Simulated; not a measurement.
# Is TaCuSn in the AlB2 type a stable metal?

The plan: relax TaCuSn in the AlB2 type, check its phonons, and, if the lattice is stable, compute its Eliashberg function and ρ(T).

Method: DFT LDA, scalar-relativistic, plane waves, PAW; PAW set soft_1.

The structure was built from a prototype and need not be the compound's stable phase.

**1. The starting structure**

The structure is hexagonal, space group P-6m2 (No. 187). The conventional cell has a = 3.970 Å, b = 3.970 Å, c = 4.168 Å, α = 90.00°, β = 90.00°, γ = 120.00°. Ta has 6 Sn at 3.10 Å and 6 Cu at 3.10 Å nearest. Nearest to Sn lie 3 Cu at 2.29 Å and 6 Ta at 3.10 Å. Nearest to Cu lie 3 Sn at 2.29 Å and 6 Ta at 3.10 Å. Farther neighbours are not listed.

**2. Relaxing cell and atoms**

Lattice constant and positions set the bands and the force constants, so the cell is relaxed first.

input.yaml

```yaml
crystal:
  lattice:
    - [3.96992, 0.0, 0.0]
    - [-1.98496, 3.43805, 0.0]
    - [0.0, 0.0, 4.16842]
  atoms:
    - { symbol: Ta, position: [0.0, 0.0, 0.0] }
    - { symbol: Sn, position: [0.33333333, 0.66666667, 0.5] }
    - { symbol: Cu, position: [0.66666667, 0.33333333, 0.5] }
kpoints:
  mp_grid: { grid: [9, 9, 8] }
hamiltonian:
  xc: lda
  pseudopotentials: { kind: paw, paw: { folder: soft_1 }, xc_functional: pbe }
scf:
  occupations: { method: gaussian, width: 0.1 }
output:
  forces: true
  stress: true
  eigenvalues: true
relax:
  adjacent_minimum: "off"
  f_tol: 0.005
  max_steps: 80
  cell: { stress_tol: 0.05 }
```

Launch:

```sh
$ dft run input.yaml --threads 4 --pin off --max-ram 12288MiB --backend cpu --events-out ev --progress --plain --runs-dir out
```

Numbers of over 12 decimals in the logs are rounded to 6 here.

The log of the run:

```text
Engine: dft, aarch64-unknown-linux-gnu
Pseudopotentials: kind: paw
Pseudopotential: Ta, paw, valence charge 13, recommended cutoff 420 eV (normal), soft_1/Ta.paw
Pseudopotential: Sn, paw, valence charge 14, recommended cutoff 420 eV (normal), soft_1/Sn.paw
Pseudopotential: Cu, paw, valence charge 19, recommended cutoff 420 eV (normal), soft_1/Cu.paw
Functional definition: SPW92
  exchange = slater_x
  correlation = pw_c
Crystal: 3 atoms, lattice volume = 56.894 Å³
Basis set: ecut = 420 eV, 1105 PW (Γ)
Bands: 28, of which v1, the nominal top of the filled ones, is band 23 counted from 1 (22 counted from 0)
Symmetry: 12 space group operations
Space group: P-6m2 (ITA 187), of the structure as read, at distance tolerance 3.8e-5 Å
k-points: 60 of 648 (time reversal used)
Non-local potential: Ta, projectors of the file, l = 0: 3, l = 1: 2, l = 2: 2, l = 3: 1
Non-local potential: Sn, projectors of the file, l = 0: 2, l = 1: 2, l = 2: 2, l = 3: 1
Non-local potential: Cu, projectors of the file, l = 0: 3, l = 1: 2, l = 2: 3, l = 3: 1
PAW form: soft (Blöchl's): semilocal exchange-correlation on the pseudo side does not see the compensation charge
PAW frozen core: Ta, regenerated for the run's functional, and the local potential with it (the file was generated under x = pbe(κ = 0.804, μ = 0.219515), c = pbe(β = 0.066725))
PAW frozen core: Sn, regenerated for the run's functional, and the local potential with it (the file was generated under x = pbe(κ = 0.804, μ = 0.219515), c = pbe(β = 0.066725))
PAW frozen core: Cu, regenerated for the run's functional, and the local potential with it (the file was generated under x = pbe(κ = 0.804, μ = 0.219515), c = pbe(β = 0.066725))
PAW one-centre angular grid: Ta, 590 points (default); XC on 64 Gauss nodes
PAW one-centre angular grid: Sn, 590 points (default); XC on 64 Gauss nodes
PAW one-centre angular grid: Cu, 590 points (default); XC on 64 Gauss nodes
Initial density: superposition of atomic densities (chi_scale 0.1, normalization cell, long waves kept (reshape's long-wave potential 0.00 eV rms))
Initial wavefunctions: pseudopotential atomic-orbital guess
Functional: x = slater, c = lda
SCF iter   1: F=—  HF=-22120.728823 eV  |F-HF|=—  |Δ(HF+E_count)|=         —  Δρ=3.73e-1  dr2=6.10e1  ethr=3.10e-3  ⟨swp⟩=5.8  Hψ=6697  notcnv=0
preconditioner: auto → Kerker (q_TF=auto, 2.633 Å⁻¹)  [metal: Δε(μ)=0.054 eV  Ē_g=10.893 eV  σ=0.100 eV  W_gap=0.29  n_scr=20 (ndim 8)  ℏωp=27.0 eV  f_vac=0.000  D(μ)=0.22/eV (n_scr^D=0)]
SCF iter   2: F=—  HF=-22117.824301 eV  |F-HF|=—  |Δ(HF+E_count)|=    2.90e0  Δρ=1.56e-1  dr2=1.25e1  ethr=3.10e-3  ⟨swp⟩=2.0  Hψ=3770  notcnv=0  defer=18
SCF iter   3: F=—  HF=-22116.979802 eV  |F-HF|=—  |Δ(HF+E_count)|=   8.44e-1  Δρ=6.81e-2  dr2=2.89e0  ethr=3.10e-3  ⟨swp⟩=2.0  Hψ=2399  notcnv=0  defer=27
SCF iter   4: F=—  HF=-22116.732320 eV  |F-HF|=—  |Δ(HF+E_count)|=   2.47e-1  Δρ=2.66e-2  dr2=5.26e-1  ethr=3.10e-3  ⟨swp⟩=2.0  Hψ=2185  notcnv=0  defer=30
SCF iter   5: F=—  HF=-22116.659633 eV  |F-HF|=—  |Δ(HF+E_count)|=   7.27e-2  Δρ=8.52e-3  dr2=4.05e-2  ethr=1.14e-3  ⟨swp⟩=2.0  Hψ=2335  notcnv=0  defer=37
SCF iter   6: F=—  HF=-22116.656662 eV  |F-HF|=—  |Δ(HF+E_count)|=   2.97e-3  Δρ=2.66e-3  dr2=4.12e-3  ethr=8.80e-5  ⟨swp⟩=1.3  Hψ=1801  notcnv=0  defer=37
SCF iter   7: F=—  HF=-22116.656145 eV  |F-HF|=—  |Δ(HF+E_count)|=   5.17e-4  Δρ=1.08e-3  dr2=4.79e-4  ethr=8.96e-6  ⟨swp⟩=2.0  Hψ=2239  notcnv=0  defer=37
SCF iter   8: F=—  HF=-22116.656113 eV  |F-HF|=—  |Δ(HF+E_count)|=   3.19e-5  Δρ=5.49e-4  dr2=1.26e-4  ethr=1.04e-6  ⟨swp⟩=1.0  Hψ=1640  notcnv=0  defer=37
SCF iter   9: F=—  HF=-22116.656100 eV  |F-HF|=—  |Δ(HF+E_count)|=   1.28e-5  Δρ=1.93e-4  dr2=1.86e-5  ethr=2.75e-7  ⟨swp⟩=1.0  Hψ=1640  notcnv=0  defer=37
SCF iter  10: F=—  HF=-22116.656090 eV  |F-HF|=—  |Δ(HF+E_count)|=   9.98e-6  Δρ=1.50e-5  dr2=1.69e-7  ethr=4.05e-8  ⟨swp⟩=2.0  Hψ=1947  notcnv=0  defer=37
SCF iter  11: F=-22116.656090 eV  HF=-22116.656090 eV  |F-HF|=1.29e-8  |Δ(HF+E_count)|=   4.47e-9  Δρ=3.14e-6  dr2=1.09e-8  ethr=2.17e-10  ⟨swp⟩=8.8  Hψ=6357  notcnv=0
SCF 1 converged in 11 iterations: F = -22116.656090 eV  dr2 = 1.09e-8
  greatest PAW one-centre occupation: 1.000 electrons in one spin orbital (limit 2), on the Cu atom at site 2 (counted from 0), in its partial waves of l = 0
relax step   1: F+E_penalty+E_count = -22116.65608984 eV  Δ(F+E_penalty+E_count) = +0.000e0 eV  max|allowed force component| = 1.727e-16 eV/Å  Δτ_max = 0.0000 Å  P = -7.932 GPa  Ω = 56.894 Å³  (11 SCF iters, dr2 threshold 1.00e-7 eV, accepted)
Crystal: 3 atoms, lattice volume = 54.489 Å³
Basis set: ecut = 420 eV, 1081 PW (Γ)
Initial density: handed on by an earlier stage of this run
Initial wavefunctions: those handed on with the density
iter 1 solved again at ethr=2.20e-4 eV; its pass at ethr=3.10e-3 eV (dr2=1.01e-1 eV) is discarded
SCF iter   1: F=—  HF=-22117.113416 eV  |F-HF|=—  |Δ(HF+E_count)|=         —  Δρ=1.41e-2  dr2=1.02e-1  ethr=2.20e-4  ⟨swp⟩=1.0  Hψ=8228  notcnv=0
preconditioner: auto → Kerker (q_TF=auto, 2.652 Å⁻¹)  [metal: Δε(μ)=0.006 eV  Ē_g=12.036 eV  σ=0.100 eV  W_gap=0.04  n_scr=20 (ndim 8)  ℏωp=27.6 eV  f_vac=0.000  D(μ)=0.86/eV (n_scr^D=2)]
SCF iter   2: F=—  HF=-22117.101148 eV  |F-HF|=—  |Δ(HF+E_count)|=   1.23e-2  Δρ=3.07e-3  dr2=1.06e-2  ethr=2.20e-4  ⟨swp⟩=2.0  Hψ=1952  notcnv=0
SCF iter   3: F=—  HF=-22117.098279 eV  |F-HF|=—  |Δ(HF+E_count)|=   2.87e-3  Δρ=2.48e-3  dr2=5.49e-3  ethr=2.31e-5  ⟨swp⟩=2.0  Hψ=2074  notcnv=0
SCF iter   4: F=—  HF=-22117.097504 eV  |F-HF|=—  |Δ(HF+E_count)|=   7.76e-4  Δρ=7.63e-4  dr2=3.23e-4  ethr=1.19e-5  ⟨swp⟩=2.0  Hψ=2045  notcnv=0
SCF iter   5: F=—  HF=-22117.097545 eV  |F-HF|=—  |Δ(HF+E_count)|=   4.11e-5  Δρ=1.83e-4  dr2=2.17e-5  ethr=7.02e-7  ⟨swp⟩=2.0  Hψ=2276  notcnv=0
SCF iter   6: F=—  HF=-22117.097539 eV  |F-HF|=—  |Δ(HF+E_count)|=   5.78e-6  Δρ=5.90e-5  dr2=3.21e-6  ethr=4.72e-8  ⟨swp⟩=2.0  Hψ=2271  notcnv=0
SCF iter   7: F=—  HF=-22117.097539 eV  |F-HF|=—  |Δ(HF+E_count)|=   3.16e-7  Δρ=2.05e-5  dr2=3.83e-7  ethr=6.97e-9  ⟨swp⟩=2.5  Hψ=2752  notcnv=0
SCF iter   8: F=-22117.097539 eV  HF=-22117.097539 eV  |F-HF|=2.48e-8  |Δ(HF+E_count)|=   1.25e-7  Δρ=8.95e-6  dr2=4.91e-8  ethr=6.52e-10  ⟨swp⟩=4.8  Hψ=5591  notcnv=0
SCF 2 converged in 8 iterations: F = -22117.097539 eV  dr2 = 4.91e-8
[...]
relax step   6: F+E_penalty+E_count = -22117.97203413 eV  Δ(F+E_penalty+E_count) = -1.036e-1 eV  max|allowed force component| = 1.912e-16 eV/Å  Δτ_max = 0.0000 Å  P = +0.426 GPa  Ω = 49.211 Å³  energy of the carried Pulay correction = +1.567e-3 eV  (8 SCF iters, dr2 threshold 3.00e-7 eV, accepted)
relax step   7: F+E_penalty+E_count = -22118.11839092 eV  Δ(F+E_penalty+E_count) = -1.464e-1 eV  max|allowed force component| = 1.665e-16 eV/Å  Δτ_max = 0.0000 Å  P = +1.984 GPa  Ω = 48.296 Å³  energy of the carried Pulay correction = +1.750e-3 eV  (7 SCF iters, dr2 threshold 3.00e-7 eV, accepted)
relax step   8: F+E_penalty+E_count = -22118.03386147 eV  Δ(F+E_penalty+E_count) = +8.453e-2 eV  max|allowed force component| = 1.049e-16 eV/Å  Δτ_max = 0.0000 Å  P = -1.594 GPa  Ω = 49.386 Å³  energy of the carried Pulay correction = +1.427e-3 eV  (6 SCF iters, dr2 threshold 3.00e-7 eV, rejected (line search))
relax step   9: F+E_penalty+E_count = -22118.13706856 eV  Δ(F+E_penalty+E_count) = -1.868e-2 eV  max|allowed force component| = 6.168e-17 eV/Å  Δτ_max = 0.0000 Å  P = -2.443 GPa  Ω = 49.485 Å³  energy of the carried Pulay correction = +1.442e-3 eV  (11 SCF iters, accepted)
relax step  10: F+E_penalty+E_count = -22118.14417156 eV  Δ(F+E_penalty+E_count) = -7.103e-3 eV  max|allowed force component| = 5.860e-17 eV/Å  Δτ_max = 0.0000 Å  P = +0.074 GPa  Ω = 48.740 Å³  energy of the carried Pulay correction = +1.621e-3 eV  (6 SCF iters, dr2 threshold 3.00e-7 eV, accepted)
relax step  11: F+E_penalty+E_count = -22118.14422202 eV  Δ(F+E_penalty+E_count) = -5.046e-5 eV  max|allowed force component| = 1.172e-16 eV/Å  Δτ_max = 0.0000 Å  P = +0.002 GPa  Ω = 48.762 Å³  energy of the carried Pulay correction = +1.616e-3 eV  (6 SCF iters, dr2 threshold 1.86e-7 eV, accepted)
relax step  12: F+E_penalty+E_count = -22118.14815244 eV  Δ(F+E_penalty+E_count) = -3.930e-3 eV  max|allowed force component| = 9.869e-17 eV/Å  Δτ_max = 0.0000 Å  P = +0.169 GPa  Ω = 48.762 Å³  stress off target by 2.63e-1 GPa  SCF on the basis re-selected at this cell (its energy is not comparable with the rows above)  (6 SCF iters)
relax step  13: F+E_penalty+E_count = -22118.14821195 eV  Δ(F+E_penalty+E_count) = -5.951e-5 eV  max|allowed force component| = 5.243e-17 eV/Å  Δτ_max = 0.0000 Å  P = +0.008 GPa  Ω = 48.807 Å³  energy of the carried Pulay correction = -1.130e-5 eV  (6 SCF iters, dr2 threshold 1.73e-7 eV, accepted)
iter 1 solved again at ethr=3.98e-8 eV; its pass at ethr=3.10e-3 eV (dr2=1.83e-5 eV) is discarded
SCF iter   1: F=—  HF=-22118.148226 eV  |F-HF|=—  |Δ(HF+E_count)|=         —  Δρ=1.90e-6  dr2=3.35e-10  ethr=3.98e-8  ⟨swp⟩=4.0  Hψ=11513  notcnv=0
eigensolver tolerance schedule: the retry pair's looser diagonalisation over-reported the residual by 54728.50 of it (diagonalisation noise at 2.37 of the residual, at the tolerance the schedule requests for it); recorded, not acted on — ethr = c·dr2/N_el stays at c = 1.0e-1
preconditioner: auto → none  [metal: Δε(μ)=0.023 eV  Ē_g=12.732 eV  σ=0.100 eV  W_gap=0.13  n_scr=8 (ndim 8)  ℏωp=29.1 eV  f_vac=0.000  D(μ)=1.85/eV (n_scr^D=8)]
SCF iter   2: F=—  HF=-22118.148223 eV  |F-HF|=—  |Δ(HF+E_count)|=   3.32e-6  Δρ=9.50e-7  dr2=1.29e-10  ethr=1.00e-12  ⟨swp⟩=3.6  Hψ=4402  notcnv=0
iter 3 did not close the SCF: its close was put off for the readings that it lacked (scf_convergence_deferred on its scf_iter line)
SCF iter   3: F=-22118.148223 eV  HF=-22118.148223 eV  |F-HF|=1.09e-11  |Δ(HF+E_count)|=  1.82e-11  Δρ=4.94e-7  dr2=2.06e-11  ethr=1.00e-12  ⟨swp⟩=1.0  Hψ=1680  notcnv=0
iter 4 did not close the SCF: its close was put off for the readings that it lacked (scf_convergence_deferred on its scf_iter line)
SCF iter   4: F=-22118.148223 eV  HF=-22118.148223 eV  |F-HF|=1.46e-11  |Δ(HF+E_count)|=  1.09e-11  Δρ=1.75e-7  dr2=7.92e-12  ethr=1.00e-12  ⟨swp⟩=1.0  Hψ=1680  notcnv=0
iter 5 did not close the SCF: its close was put off for the readings that it lacked (scf_convergence_deferred on its scf_iter line)
SCF iter   5: F=-22118.148223 eV  HF=-22118.148223 eV  |F-HF|=0.00e0  |Δ(HF+E_count)|=  3.64e-12  Δρ=4.49e-8  dr2=8.53e-13  ethr=1.00e-12  ⟨swp⟩=1.0  Hψ=1680  notcnv=0
iter 6 did not close the SCF: its close was put off for the readings that it lacked (scf_convergence_deferred on its scf_iter line)
SCF iter   6: F=-22118.148223 eV  HF=-22118.148223 eV  |F-HF|=3.64e-12  |Δ(HF+E_count)|=    0.00e0  Δρ=9.90e-9  dr2=3.84e-14  ethr=1.00e-12  ⟨swp⟩=1.0  Hψ=1680  notcnv=0
SCF iter   7: F=-22118.148223 eV  HF=-22118.148223 eV  |F-HF|=7.28e-12  |Δ(HF+E_count)|=  3.64e-12  Δρ=4.92e-9  dr2=1.07e-14  ethr=1.00e-12  ⟨swp⟩=3.1  Hψ=5546  notcnv=0
SCF 14 converged in 7 iterations: F = -22118.148223 eV  dr2 = 1.07e-14
relax step  14: F+E_penalty+E_count = -22118.14822253 eV  Δ(F+E_penalty+E_count) = -1.059e-5 eV  max|allowed force component| = 6.168e-17 eV/Å  Δτ_max = 0.0000 Å  P = +0.008 GPa  Ω = 48.807 Å³  stress off target by 1.13e-2 GPa  SCF on the basis re-selected at this cell (its energy is not comparable with the rows above)  (7 SCF iters)
basis re-selected at this cell: Δ(F+E_penalty+E_count) = -1.059e-5 eV, ΔP = +0.000 GPa vs the last step (what re-selecting the basis moved, of the pressure what is left beyond the Pulay correction that the steps carried, after the strain that the cell walked since its last selection, with what the two solves' SCF thresholds leave and, on support functions, any second-order correction that the steps lacked; it is no m [...]
SCF converged after 7 iterations
Free energy (F): -22118.148223 eV
Harris-Foulkes:  -22118.148223 eV  (|F-HF|=7.28e-12)
Internal energy: -22118.138976 eV  (E = F + TS)
E sigma→0 (E₀):  -22118.143599 eV
Entropy (-TS):   -0.009247 eV (-3.082 meV/atom)
Fermi energy:    17.621171 eV
--- Per-component energies (eV) ---
  E_band       = -479.337225
  E_kinetic    = 831.407662
  E_local      = -6438.296532  (includes V_loc(G=0)·N_el)
  E_nonlocal   = 1036.028690
  E_hartree    = 2837.427077
  E_xc         = -514.798303
  E_vxc        = -407.779143  (∫ρ·V_xc dr)
  E_paw        = -14028.976147  (= ΣΔE_a)
  E_vpaw       = -1175.553310  (= ΣTr[D̂ρ^β])
  E_aug_tail   = 0.001244  (compensation charges beyond the density's cutoff)
  E_ewald      = -5842.066215
  E_core_change = 1.133549  (= ΣΔE_core)
  E_smearing   = -0.009247  (= −TS)
  E_closure    = 0.000000  (closes the sum)
  Σ components = -22118.148223   (vs F -22118.148223, Δ=0.00e0)
--- Forces (eV/Å), atoms counted from 1 ---
  atom   1  Ta    -0.00000000    -0.00000000     0.00000000
  atom   2  Sn     0.00000000    -0.00000000     0.00000000
  atom   3  Cu     0.00000000     0.00000000     0.00000000
  max |Σ_I F_I| component: 7.40e-17 eV/Å
--- Stress (GPa, compression-positive) ---
        0.011302      -0.000000       0.000000
       -0.000000       0.011302       0.000000
        0.000000       0.000000       0.002640
  P = ⅓ Tr σ = 0.0084 GPa (0.084 kbar)
--- Band table (eV; the first three rows and the last of 60) ---
  k-point 0: bands = [... 19 lower, 14.6489, 14.6489, 15.0909, 18.0219, 20.0928, 20.0928, 20.2285, 20.2285, ... 1 higher]
  k-point 1: bands = [... 19 lower, 14.9935, 14.9935, 15.5828, 18.1648, 18.5783, 18.5783, 21.1393, 21.8701, ... 1 higher]
  k-point 2: bands = [... 19 lower, 15.7770, 15.7770, 16.1427, 17.3531, 17.3531, 18.4637, 19.5674, 22.4554, ... 1 higher]
  k-point 59: bands = [... 19 lower, 14.4156, 15.1732, 15.6264, 15.9792, 18.1803, 19.7600, 19.7736, 20.1468, ... 1 higher]
--- Relaxed structure (12 steps of the walk, 11 accepted, 2 SCFs on fresh bases) ---
  F+E_penalty+E_count = -22118.14822253 eV   max|allowed force component| = 6.168e-17 eV/Å   (the final SCF, on the basis selected at the relaxed cell)
  cell:  # Å, volume = 48.8074 Å³
    - [4.389387, 0, 0.0]
    - [-2.194694, 3.801321, 0.0]
    - [0.0, 0.0, 2.925144]
  atoms:
    - { symbol: Ta, position: [0, 0, 0.0] }
    - { symbol: Sn, position: [0.333333, 0.666667, 0.500000] }
    - { symbol: Cu, position: [0.666667, 0.333333, 0.500000] }
```

Elapsed: 45 s, on 4 threads of Arm Neoverse V1, shared host; peak memory 0.47 GiB; 2.9 min of CPU time.

Relaxation path:

| step | energy less that of the first step (eV) | largest force component (eV/Å) | pressure (GPa) | volume (Å³) |
| --- | --- | --- | --- | --- |
| 1 | 0.0000 | 0.0000 | -7.93 | 56.89 |
| 2 | -0.4414 | 0.0000 | -5.36 | 54.49 |
| 3 | -0.8018 | 0.0000 | -3.00 | 52.50 |
| 4 | -1.0604 | 0.0000 | -0.63 | 50.80 |
| 5 | -1.2124 | 0.0000 | 0.87 | 49.59 |
| 6 | -1.3159 | 0.0000 | 0.43 | 49.21 |
| 7 | -1.4623 | 0.0000 | 1.98 | 48.30 |
| 8 | -1.3778 | 0.0000 | -1.59 | 49.39 |
| 9 | -1.4810 | 0.0000 | -2.44 | 49.49 |
| 10 | -1.4881 | 0.0000 | 0.07 | 48.74 |
| 11 | -1.4881 | 0.0000 | 0.00 | 48.76 |
| 12* | -1.4921 | 0.0000 | 0.17 | 48.76 |
| 13 | -1.4921 | 0.0000 | 0.01 | 48.81 |
| 14* | -1.4921 | 0.0000 | 0.01 | 48.81 |

Relaxation steps marked * repeat the geometry before them on a plane-wave basis chosen anew for their cell, so energy and pressure can jump there. Relaxation step 8 was tried and not accepted.

Forces are held to the 12 operations that the run works with; a distortion that breaks them can't arise in this run.

| cell as run | before | after | change |
| --- | --- | --- | --- |
| a (Å) | 3.970 | 4.389 | +10.6 % |
| b (Å) | 3.970 | 4.389 | +10.6 % |
| c (Å) | 4.168 | 2.925 | -29.8 % |
| volume (Å³/atom) | 18.96 | 16.27 | -14.2 % |

Final coordinates:

```xyz
3
Lattice="4.3894 0.0000 0.0000 -2.1947 3.8013 0.0000 0.0000 0.0000 2.9251" Properties=species:S:1:pos:R:3 pbc="T T T"
Ta    0.0000    0.0000    0.0000
Sn    0.0000    2.5342    1.4626
Cu    2.1947    1.2671    1.4626
```

This step gave:

```
pressure          : 0.008414 GPa
volume per atom   : 16.27 Å³/atom
metallic on mesh  : yes
gap on the k-mesh : 0 eV
```

The largest force is now zero by symmetry and the largest stress component 0.011 GPa.

**3. Relaxation**

The cell moved far, so the relaxation is started again from the new cell to confirm it.

input.yaml, the sections that differ from step 2:

```yaml
crystal:
  lattice:
    - [4.3893873078, 0.0, 0.0]
    - [-2.1946936539, 3.8013209156, 0.0]
    - [0.0, 0.0, 2.9251443384]
  atoms:
    - { symbol: Ta, position: [0.0, 0.0, 0.0] }
    - { symbol: Sn, position: [0.3333333333, 0.6666666667, 0.5] }
    - { symbol: Cu, position: [0.6666666667, 0.3333333333, 0.5] }
kpoints:
  mp_grid: { grid: [9, 9, 10] }
# hamiltonian, scf, output, relax: as in step 2
```

The log of the run:

```text
[the first part of the log is left out]
  E_paw        = -14028.963994  (= ΣΔE_a)
  E_vpaw       = -1175.541184  (= ΣTr[D̂ρ^β])
  E_aug_tail   = 0.001223  (compensation charges beyond the density's cutoff)
  E_ewald      = -5841.348490
  E_core_change = 1.133549  (= ΣΔE_core)
  E_smearing   = -0.008273  (= −TS)
  E_closure    = 0.000000  (closes the sum)
  Σ components = -22118.146723   (vs F -22118.146723, Δ=0.00e0)
[...]
--- Stress (GPa, compression-positive) ---
        0.001915       0.000000       0.000000
        0.000000       0.001915       0.000000
        0.000000       0.000000      -0.002192
  P = ⅓ Tr σ = 0.0005 GPa (0.005 kbar)
--- Band table (eV; the first three rows and the last of 72) ---
[...]
--- Relaxed structure (4 steps of the walk, 4 accepted, 1 SCFs on fresh bases) ---
[...]
cell:  # Å, volume = 48.8031 Å³
    - [4.383104, 0.0, 0.0]
    - [-2.191552, 3.795880, 0.0]
    - [0.0, 0.0, 2.933279]
  atoms:
    - { symbol: Ta, position: [0, 0, 0.0] }
    - { symbol: Sn, position: [0.333333, 0.666667, 0.500000] }
    - { symbol: Cu, position: [0.666667, 0.333333, 0.500000] }
```

Elapsed: 17 s, on 4 threads; peak memory 0.46 GiB; 66 s of CPU time.

Step by step:

| step | energy less that of the first step (eV) | largest force component (eV/Å) | pressure (GPa) | volume (Å³) |
| --- | --- | --- | --- | --- |
| 1 | 0.0000 | 0.0000 | -0.02 | 48.81 |
| 2 | -0.0001 | 0.0000 | -0.36 | 48.91 |
| 3 | -0.0003 | 0.0000 | 0.23 | 48.74 |
| 4 | -0.0003 | 0.0000 | 0.00 | 48.80 |
| 5 | -0.0003 | 0.0000 | 0.00 | 48.80 |

The log counts 1 steps on a newly chosen plane-wave basis, not all of them marked here; energy and pressure can jump at such steps.

| conventional cell, symmetrised | before | after | change |
| --- | --- | --- | --- |
| a (Å) | 4.389 | 4.383 | -0.1 % |
| b (Å) | 4.389 | 4.383 | -0.1 % |
| c (Å) | 2.925 | 2.933 | +0.3 % |
| volume (Å³/atom) | 16.27 | 16.27 | -0.0 % |

Final coordinates:

```xyz
3
Lattice="4.3831 0.0000 0.0000 -2.1916 3.7959 0.0000 0.0000 0.0000 2.9333" Properties=species:S:1:pos:R:3 pbc="T T T"
Ta    0.0000    0.0000    0.0000
Sn    0.0000    2.5306    1.4666
Cu    2.1916    1.2653    1.4666
```

Numbers from this step:

```yaml
pressure: 5.46e-4 GPa
```

The largest force is now zero by symmetry and the largest stress component 0.0022 GPa.

(Continued in part 2 of 3.)

[Logs are printed without paths, hosts, clocks, repeated set-up lines and the standing remarks that a program may print on its own settings, such as how far it seeks lower states.]

[Hosts, paths, dates, database ids (printed as entryN), source tags and the programs' standing remarks are cut or masked in the printed files.]
